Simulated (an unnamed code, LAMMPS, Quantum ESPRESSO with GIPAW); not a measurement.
# 29Si and 33S NMR of a model of thiosilicate glass, part 2 of 3

LAMMPS, the unnamed code and Quantum ESPRESSO with GIPAW; PBE.

So far. Step 1 (A classical quench): After the quench: O replaced by S; the volume is scaled by 1.9.

## 3. Field gradients

Nuclei with spin above ½ feel the field gradient, which sets the width and offset of their lines. It is a ground-state property, so one SCF run gives it.

This step: DFT, PBE, plane waves, PAW, scalar-relativistic, field gradients; PAW set soft_1, on the relaxed atoms.

Contents of input.yaml:

```yaml
crystal:
  lattice:
    - [9.44488542, -0.61485342, -0.51123919]
    - [-0.61485342, 8.60972033, 0.3853102]
    - [-0.51123919, 0.3853102, 8.64023361]
  atoms:
    - { symbol: Si, position: [0.60698735, 0.1773006, 0.63179207] }
    - { symbol: Si, position: [0.12794938, 0.34960411, 0.48949313] }
[... 22 atom lines left out ...]
    - { symbol: S, position: [0.87297513, 0.87871182, 0.82954576] }
    - { symbol: S, position: [1.07336258, 0.70579553, 0.14730492] }
    - { symbol: S, position: [0.01900842, 0.24544493, 1.05423056] }
    - { symbol: S, position: [0.36330988, 0.07153874, 0.12117733] }
    - { symbol: S, position: [0.8956579, 0.80909739, 0.41399631] }
    - { symbol: S, position: [0.73003002, 0.24062088, 0.84270268] }
  symmetry: { detect: false }
kpoints:
  mp_grid: { grid: [2, 2, 2] }
scf:
  occupations: { method: fixed }
hamiltonian:
  xc: pbe
  pseudopotentials: { kind: paw, frozen_core: stored, paw: { folder: soft_1 } }
output:
  forces: true
  stress: true
  efg: { quadrupole_moments_barn: { S: -0.0694 } }
  write_density: true
  write_potential: true
  elf: true
  volumetric_format: npy
```

On the command line:

```console
dft run input.yaml --threads 4 --pin off --max-ram 14336MiB --backend cpu --events-out ev --progress --plain --runs-dir out
```

The log of the run:

```text
[... set-up, SCF cycles and energies left out ...]
--- PAW observables at the nuclei: V_zz in 10²¹ V/m², potentials from the cell's mean, atoms counted from 1 ---
  atom   1  Si V_zz =    +1.642017   η = 0.5094   by run symmetry: not_imposed
            electrostatic potential = -1354.085111 V   contact ρ = none
  atom   2  Si V_zz =    -0.887285   η = 0.9426   by run symmetry: not_imposed
            electrostatic potential = -1354.155611 V   contact ρ = none
  atom   3  Si V_zz =    -0.984934   η = 0.5747   by run symmetry: not_imposed
            electrostatic potential = -1354.183922 V   contact ρ = none
  atom   4  Si V_zz =    +0.890005   η = 0.5824   by run symmetry: not_imposed
            electrostatic potential = -1354.118569 V   contact ρ = none
  atom   5  Si V_zz =    -0.823341   η = 0.5964   by run symmetry: not_imposed
            electrostatic potential = -1354.208809 V   contact ρ = none
  atom   6  Si V_zz =    +0.709486   η = 0.7647   by run symmetry: not_imposed
            electrostatic potential = -1353.825816 V   contact ρ = none
  atom   7  Si V_zz =    +1.011965   η = 0.1515   by run symmetry: not_imposed
            electrostatic potential = -1353.969449 V   contact ρ = none
  atom   8  Si V_zz =    -1.351897   η = 0.6696   by run symmetry: not_imposed
            electrostatic potential = -1353.775488 V   contact ρ = none
  atom   9  Si V_zz =    -1.154443   η = 0.3338   by run symmetry: not_imposed
            electrostatic potential = -1353.826831 V   contact ρ = none
  atom  10  Si V_zz =    +1.352469   η = 0.0477   by run symmetry: not_imposed
            electrostatic potential = -1353.806871 V   contact ρ = none
  atom  11  S  V_zz =   -13.604753   η = 0.6565   by run symmetry: not_imposed   C_q = +22.8299 MHz
            electrostatic potential = -1630.218594 V   contact ρ = none
  atom  12  S  V_zz =   -14.849643   η = 0.7504   by run symmetry: not_imposed   C_q = +24.9190 MHz
            electrostatic potential = -1630.167086 V   contact ρ = none
  atom  13  S  V_zz =   -14.979765   η = 0.7934   by run symmetry: not_imposed   C_q = +25.1373 MHz
            electrostatic potential = -1630.075496 V   contact ρ = none
  atom  14  S  V_zz =   -15.517324   η = 0.9374   by run symmetry: not_imposed   C_q = +26.0394 MHz
            electrostatic potential = -1629.997195 V   contact ρ = none
  atom  15  S  V_zz =   -15.147425   η = 0.7165   by run symmetry: not_imposed   C_q = +25.4187 MHz
            electrostatic potential = -1630.244154 V   contact ρ = none
  atom  16  S  V_zz =   -14.670286   η = 0.7678   by run symmetry: not_imposed   C_q = +24.6180 MHz
            electrostatic potential = -1630.239922 V   contact ρ = none
  atom  17  S  V_zz =   -13.552867   η = 0.9169   by run symmetry: not_imposed   C_q = +22.7429 MHz
            electrostatic potential = -1630.284468 V   contact ρ = none
  atom  18  S  V_zz =   -14.373989   η = 0.7759   by run symmetry: not_imposed   C_q = +24.1208 MHz
            electrostatic potential = -1630.243433 V   contact ρ = none
  atom  19  S  V_zz =   -15.024176   η = 0.7631   by run symmetry: not_imposed   C_q = +25.2118 MHz
            electrostatic potential = -1630.293132 V   contact ρ = none
  atom  20  S  V_zz =   -14.347466   η = 0.7453   by run symmetry: not_imposed   C_q = +24.0763 MHz
            electrostatic potential = -1630.242045 V   contact ρ = none
  atom  21  S  V_zz =   -14.286299   η = 0.7830   by run symmetry: not_imposed   C_q = +23.9736 MHz
            electrostatic potential = -1630.472265 V   contact ρ = none
  atom  22  S  V_zz =   -13.641029   η = 0.8594   by run symmetry: not_imposed   C_q = +22.8908 MHz
            electrostatic potential = -1630.342950 V   contact ρ = none
  atom  23  S  V_zz =   -13.883424   η = 0.9027   by run symmetry: not_imposed   C_q = +23.2976 MHz
            electrostatic potential = -1630.242412 V   contact ρ = none
  atom  24  S  V_zz =   -14.273834   η = 0.7617   by run symmetry: not_imposed   C_q = +23.9527 MHz
            electrostatic potential = -1630.259442 V   contact ρ = none
  atom  25  S  V_zz =   -14.603277   η = 0.7799   by run symmetry: not_imposed   C_q = +24.5055 MHz
            electrostatic potential = -1630.240848 V   contact ρ = none
  atom  26  S  V_zz =   -14.186216   η = 0.8956   by run symmetry: not_imposed   C_q = +23.8057 MHz
            electrostatic potential = -1629.977992 V   contact ρ = none
  atom  27  S  V_zz =   -13.663145   η = 0.8279   by run symmetry: not_imposed   C_q = +22.9279 MHz
            electrostatic potential = -1630.172273 V   contact ρ = none
  atom  28  S  V_zz =   -14.058060   η = 0.8451   by run symmetry: not_imposed   C_q = +23.5906 MHz
            electrostatic potential = -1630.192295 V   contact ρ = none
  atom  29  S  V_zz =   -14.802178   η = 0.9631   by run symmetry: not_imposed   C_q = +24.8393 MHz
            electrostatic potential = -1630.029076 V   contact ρ = none
  atom  30  S  V_zz =   -13.957540   η = 0.6786   by run symmetry: not_imposed   C_q = +23.4219 MHz
            electrostatic potential = -1630.214010 V   contact ρ = none
--- Band table (eV; the first three rows and the last of 8) ---
[...]
```

It took 18 s on 4 threads of Arm Neoverse V1, shared host; peak memory 1.8 GiB; 68 s of CPU time.

The largest coupling is 26.0 MHz, on S14 (bridging Si-S-Si).

## 4. Ground state in pw.x

gipaw.x reads the ground state of pw.x, so the SCF is repeated there with files that carry the core reconstruction and a tight threshold.

A patched development version of Quantum ESPRESSO. The PAW files were made with ld1.x from the pslibrary 1.0.0 recipes, with GIPAW reconstruction switched on.

Contents of scf.in:

```
&control
  calculation = 'scf'
  prefix = 'x'
  outdir = './tmp/'
  pseudo_dir = './'
/
&system
  ibrav = 0
  nat = 30
  ntyp = 2
  ecutwfc = 50
  ecutrho = 300
  nbnd = 80
  nosym = .true.
/
&electrons
  conv_thr = 1.0d-09
  mixing_beta = 0.7
  electron_maxstep = 100
/
ATOMIC_SPECIES
  Si 28.085 Si.pbe-n-kjpaw_psl.1.0.0-gipaw.UPF
  S 32.060 S.pbe-n-kjpaw_psl.1.0.0-gipaw.UPF
CELL_PARAMETERS angstrom
  9.44488542 -0.61485342 -0.51123919
  -0.61485342 8.60972033 0.38531020
  -0.51123919 0.38531020 8.64023361
ATOMIC_POSITIONS crystal
  Si 0.60698735 0.17730060 0.63179207
  Si 0.12794938 0.34960411 0.48949313
  Si 0.38077638 0.97146867 0.91087869
  Si 0.95405116 0.30407040 0.81534400
  Si 0.48027907 0.53508643 0.50132669
  Si 0.88924577 0.61732982 0.27086334
  Si 0.02754933 0.72127030 0.89847728
  Si 0.76363947 0.81443921 0.60586579
  Si 0.51877283 0.63552417 0.10941006
  Si 0.24572123 0.26878708 0.12095353
  S 0.47764277 0.71884538 0.31809019
  S 0.57089132 0.34507890 0.43014021
  S 0.71130698 0.53135977 0.10713750
  S 0.34270446 0.47978049 -0.00070380
  S 0.22295909 0.19836217 0.36203434
  S -0.02833127 0.54555339 0.73212835
  S 0.91888529 0.39489341 0.39113851
  S 0.05813427 0.17631955 0.67063696
  S 0.56713622 0.85696940 -0.02326364
  S 0.27673713 0.53068966 0.58776047
  S 0.22200044 0.80692022 0.79945253
  S 0.39814254 0.12635624 0.70343170
  S 0.68004153 0.02014092 0.49095452
  S 0.61632831 0.62779040 0.69422802
  S 0.87297513 0.87871182 0.82954576
  S 1.07336258 0.70579553 0.14730492
  S 0.01900842 0.24544493 1.05423056
  S 0.36330988 0.07153874 0.12117733
  S 0.89565790 0.80909739 0.41399631
  S 0.73003002 0.24062088 0.84270268
K_POINTS automatic
  2 2 2 1 1 1
```

On the command line:

```console
mpirun -np 4 pw.x -nk 2 -in scf.in > scf.out
```

The log of the run:

```text
bravais-lattice index     =            0
     lattice parameter (alat)  =      17.9121  a.u.
     unit-cell volume          =    4696.3570 (a.u.)^3
     number of atoms/cell      =           30
     number of atomic types    =            2
     number of electrons       =       160.00
     number of Kohn-Sham states=           80
     kinetic-energy cutoff     =      50.0000  Ry
     charge density cutoff     =     300.0000  Ry
     scf convergence threshold =      1.0E-09
     mixing beta               =       0.7000
     number of iterations used =            8  plain     mixing
     Exchange-correlation= SLA-PW-PBX-PBC
                           (   1   4   3   4   0   0   0)
[...]
Si                4.00    28.08500     Si( 1.00)
     S                 6.00    32.06000     S ( 1.00)

     No symmetry found
[...]
number of k points=     4
[...]
Dense  grid:   412109 G-vectors     FFT dimensions: ( 100,  96,  96)

     Smooth grid:   224373 G-vectors     FFT dimensions: (  81,  75,  75)

     Initial potential from superposition of free atoms

     starting charge     159.9938, renormalised to     160.0000
     Starting wfcs are  120 randomized atomic wfcs

     Self-consistent Calculation

     iteration #  1     ecut=    50.00 Ry     beta= 0.70
     Davidson diagonalization with overlap
     ethr =  1.00E-02,  avg # of iterations =  2.0

     Threshold (ethr) on eigenvalues was too large:
     Diagonalizing with lowered threshold

     Davidson diagonalization with overlap
     ethr =  7.92E-04,  avg # of iterations =  2.0

     total energy              =   -1793.83732579 Ry
     estimated scf accuracy    <       1.16202177 Ry

     iteration #  2     ecut=    50.00 Ry     beta= 0.70
     Davidson diagonalization with overlap
     ethr =  7.26E-04,  avg # of iterations =  3.0

     total energy              =   -1794.11318943 Ry
     estimated scf accuracy    <       0.44606427 Ry

     iteration #  3     ecut=    50.00 Ry     beta= 0.70
     Davidson diagonalization with overlap
     ethr =  2.79E-04,  avg # of iterations =  2.0

     total energy              =   -1794.19408123 Ry
     estimated scf accuracy    <       0.02795819 Ry

     iteration #  4     ecut=    50.00 Ry     beta= 0.70
     Davidson diagonalization with overlap
     ethr =  1.75E-05,  avg # of iterations =  3.0

     total energy              =   -1794.20425346 Ry
     estimated scf accuracy    <       0.00981672 Ry

     iteration #  5     ecut=    50.00 Ry     beta= 0.70
     Davidson diagonalization with overlap
     ethr =  6.14E-06,  avg # of iterations =  4.0

     total energy              =   -1794.20586687 Ry
     estimated scf accuracy    <       0.00197626 Ry

     iteration #  6     ecut=    50.00 Ry     beta= 0.70
[...]
total energy              =   -1794.20611390 Ry
     estimated scf accuracy    <       0.00030128 Ry

[...]
total energy              =   -1794.20623814 Ry
[...]
iteration # 12     ecut=    50.00 Ry     beta= 0.70
     Davidson diagonalization with overlap
     ethr =  2.04E-11,  avg # of iterations =  4.5

     total energy              =   -1794.20623816 Ry
     estimated scf accuracy    <          4.2E-09 Ry

     iteration # 13     ecut=    50.00 Ry     beta= 0.70
     Davidson diagonalization with overlap
     ethr =  2.60E-12,  avg # of iterations =  5.0

     total energy              =   -1794.20623816 Ry
     estimated scf accuracy    <          4.1E-09 Ry

     iteration # 14     ecut=    50.00 Ry     beta= 0.70
     Davidson diagonalization with overlap
     ethr =  2.55E-12,  avg # of iterations =  2.0

     End of self-consistent calculation
     [one-electron energies left out]

!    total energy              =   -1794.20623816 Ry
     total all-electron energy =    -21769.687192 Ry
     estimated scf accuracy    <          7.9E-10 Ry

     The total energy is the sum of the following terms:
     one-electron contribution =     -52.11731817 Ry
     hartree contribution      =     100.16919232 Ry
     xc contribution           =    -164.02803904 Ry
     ewald contribution        =    -399.80390614 Ry
     one-center paw contrib.   =   -1278.42616713 Ry

     convergence has been achieved in  14 iterations
[...]
JOB DONE.
```

## 5. Magnetic response

A weak, long-wave magnetic field induces currents, and the field that they make at each nucleus is its shielding.

Contents of nmr.in:

```
&inputgipaw
  job = 'nmr'
  prefix = 'x'
  tmp_dir = './tmp/'
  restart_mode = 'from_scratch'
  verbosity = 'low'
  q_gipaw = 0.01
  spline_ps = .true.
  conv_threshold = 1.0d-12
  use_nmr_macroscopic_shape = .false.
  pawproj(1) = .true.
  pawproj(2) = .true.
/
```

On the command line:

```console
mpirun -np 4 gipaw.x -in nmr.in > nmr.out
```

The log of the run:

```text
[banner, memory and clock lines left out]
[a note of our patched build left out]

     Parallelizing q-star over 1 images

     IMPORTANT: XC functional enforced from input :
     Exchange-correlation= PBE
                           (   1   4   3   4   0   0   0)
     Any further DFT definition will be discarded
     Please, verify this is what you really want

[...]
alpha_pv=     28.7597 eV

     spline_ps is .false., expect some extrapolation errors

     q-space interpolation up to    60.00 Rydberg

     GIPAW job: nmr
     NMR macroscopic correction: no
[...]
Computing the magnetic susceptibility     isolve=0    ethr=  0.1000E-11
     Starting from scratch
     k-point #    1 of     4      pool #  1
[...]
End of magnetic susceptibility calculation

     f-sum rule (1st term):
          -171.1331         -0.0264         -0.0092
            -0.0281       -171.1473          0.0079
            -0.0153          0.0096       -171.1269

     f-sum rule (2nd term):
            -2.4033         -0.0014         -0.0079
            -0.0006         -2.4033         -0.0019
            -0.0081         -0.0020         -2.3611

     f-sum rule (should be  -173.5914):
          -173.5364         -0.0278         -0.0172
            -0.0287       -173.5506          0.0061
            -0.0234          0.0076       -173.4881

[... susceptibilities left out ...]
     Contributions to the NMR chemical shifts: -------------------------------

     Macroscopic shape contribution in ppm:                    0.00
             0.0000          0.0000          0.0000
             0.0000          0.0000          0.0000
             0.0000          0.0000          0.0000

     Core contribution in ppm:

     Atom  1  Si  pos: (  0.559246  0.147356  0.550376)  core sigma:         837.79
     Atom  2  Si  pos: (  0.078414  0.329153  0.453505)  core sigma:         837.79
     Atom  3  Si  pos: (  0.267274  0.894737  0.849259)  core sigma:         837.79
     Atom  4  Si  pos: (  0.886950  0.247452  0.704125)  core sigma:         837.79
     Atom  5  Si  pos: (  0.416818  0.475257  0.452829)  core sigma:         837.79
[...]
Atom 10  Si  pos: (  0.220886  0.233124  0.107928)  core sigma:         837.79
     Atom 11  S   pos: (  0.412154  0.634893  0.293413)  core sigma:         979.79
     Atom 12  S   pos: (  0.523272  0.293897  0.375328)  core sigma:         979.79
     Atom 13  S   pos: (  0.668525  0.440862  0.080896)  core sigma:         979.79
     Atom 14  S   pos: (  0.310399  0.413538  0.000378)  core sigma:         979.79
     Atom 15  S   pos: (  0.189771  0.180431  0.326048)  core sigma:         979.79
[...]
Atom 30  S   pos: (  0.666368  0.205463  0.738568)  core sigma:         979.79

     Bare contribution in ppm:

     Atom  1  Si  pos: (  0.559246  0.147356  0.550376)  bare sigma:         -28.33
[...]
Atom  2  Si  pos: (  0.078414  0.329153  0.453505)  bare sigma:         -27.42
[...]
Atom  3  Si  pos: (  0.267274  0.894737  0.849259)  bare sigma:         -27.45
[...]
Atom  4  Si  pos: (  0.886950  0.247452  0.704125)  bare sigma:         -27.88
[...]
Atom  5  Si  pos: (  0.416818  0.475257  0.452829)  bare sigma:         -28.23
[...]
Atom 10  Si  pos: (  0.220886  0.233124  0.107928)  bare sigma:         -27.26
[...]
Atom 11  S   pos: (  0.412154  0.634893  0.293413)  bare sigma:          16.06
[...]
Atom 12  S   pos: (  0.523272  0.293897  0.375328)  bare sigma:          17.68
[...]
Atom 13  S   pos: (  0.668525  0.440862  0.080896)  bare sigma:          16.84
[...]
Atom 14  S   pos: (  0.310399  0.413538  0.000378)  bare sigma:          16.97
[...]
Si      5    anisotropy:    -70.23    eta:    0.3133
[...]
Atom  6  Si  pos: (  0.831422  0.514064  0.224036)  Total sigma:         309.90
[...]
Si      6    anisotropy:     51.80    eta:    0.2985
[...]
Atom  7  Si  pos: ( -0.067796  0.689884  0.846836)  Total sigma:         311.22
[...]
Si      7    anisotropy:     76.08    eta:    0.5685
[...]
Atom  8  Si  pos: (  0.675409  0.714869  0.544193)  Total sigma:         304.85
[...]
Si      8    anisotropy:     84.47    eta:    0.6582
[...]
Atom  9  Si  pos: (  0.469798  0.548059  0.097586)  Total sigma:         310.23
[...]
Si      9    anisotropy:    -35.95    eta:    0.3801
[...]
Atom 10  Si  pos: (  0.220886  0.233124  0.107928)  Total sigma:         307.85
[...]
Si     10    anisotropy:     88.37    eta:    0.3320
[...]
Atom 11  S   pos: (  0.412154  0.634893  0.293413)  Total sigma:         416.06
[...]
S      11    anisotropy:    128.53    eta:    0.6940
[...]
Atom 12  S   pos: (  0.523272  0.293897  0.375328)  Total sigma:         428.71
[...]
S      12    anisotropy:     83.37    eta:    0.8406
[...]
Atom 13  S   pos: (  0.668525  0.440862  0.080896)  Total sigma:         414.31
[...]
S      13    anisotropy:   -125.64    eta:    0.7236
[...]
Atom 14  S   pos: (  0.310399  0.413538  0.000378)  Total sigma:         413.59
[...]
S      14    anisotropy:     82.27    eta:    0.6370
[...]
Atom 15  S   pos: (  0.189771  0.180431  0.326048)  Total sigma:         386.43
[...]
S      15    anisotropy:     97.27    eta:    0.8653
[...]
Atom 16  S   pos: ( -0.103107  0.527139  0.691073)  Total sigma:         439.62
[...]
S      16    anisotropy:     97.70    eta:    0.5267
[...]
Atom 17  S   pos: (  0.868898  0.314986  0.323032)  Total sigma:         371.49
[...]
S      17    anisotropy:   -111.84    eta:    0.8643
[...]
Atom 18  S   pos: (  0.010318  0.183646  0.615347)  Total sigma:         376.46
[...]
S      18    anisotropy:     95.30    eta:    0.9095
[...]
Atom 19  S   pos: (  0.510780  0.740673 -0.016959)  Total sigma:         367.01
[...]
S      19    anisotropy:    112.87    eta:    0.4833
[...]
Atom 20  S   pos: (  0.209625  0.487980  0.542416)  Total sigma:         433.76
[...]
S      20    anisotropy:    -84.95    eta:    0.5389
[...]
Atom 21  S   pos: (  0.125747  0.751044  0.749564)  Total sigma:         367.13
[...]
S      21    anisotropy:   -134.98    eta:    0.5434
[...]
Atom 22  S   pos: (  0.350587  0.117541  0.624872)  Total sigma:         420.85
[...]
S      22    anisotropy:   -131.63    eta:    0.3397
[...]
Atom 23  S   pos: (  0.649831 -0.005860  0.411667)  Total sigma:         409.73
[...]
S      23    anisotropy:    168.42    eta:    0.7921
[...]
Atom 24  S   pos: (  0.535965  0.558479  0.625097)  Total sigma:         416.39
[...]
S      24    anisotropy:    163.60    eta:    0.3728
[...]
Atom 25  S   pos: (  0.768122  0.775250  0.744803)  Total sigma:         361.07
[...]
S      25    anisotropy:   -131.35    eta:    0.7684
[...]
Atom 26  S   pos: (  1.015808  0.577454  0.105073)  Total sigma:         438.56
[...]
S      26    anisotropy:    150.91    eta:    0.0684
[...]
Atom 27  S   pos: ( -0.053841  0.264566  0.969930)  Total sigma:         388.40
[...]
S      27    anisotropy:    140.35    eta:    0.7997
[...]
Atom 28  S   pos: (  0.350838  0.046340  0.093771)  Total sigma:         376.15
[...]
S      28    anisotropy:    186.19    eta:    0.7218
[...]
Atom 29  S   pos: (  0.817652  0.693654  0.361958)  Total sigma:         424.62
[...]
S      29    anisotropy:    189.26    eta:    0.7623
[...]
Atom 30  S   pos: (  0.666368  0.205463  0.738568)  Total sigma:         433.76
[...]
```

This build of gipaw.x prints that it isn't audited and that its numbers are no references by themselves.

The f-sum rule, a check on cutoff and mesh, is missed by at most 0.10 electrons on its diagonal, or 0.003 an atom.

(Part 2 of 3 ends here.)

[Banner, clock, file and message-heading lines were taken out of the pw.x and gipaw.x logs.]

[Logs are printed without paths, hosts, clocks, repeated set-up lines and the standing remarks that a program may print on its own settings, such as how far it seeks lower states.]

[Hosts, paths, dates, database ids (printed as entryN), source tags and the programs' standing remarks are cut or masked in the printed files.]

[Where a shifted k mesh is named, it is that of the shielding runs; field gradients and relaxations by the unnamed code can have run on the unshifted mesh.]

[This study's Quantum ESPRESSO runs used a patched development version (8.0dev).]
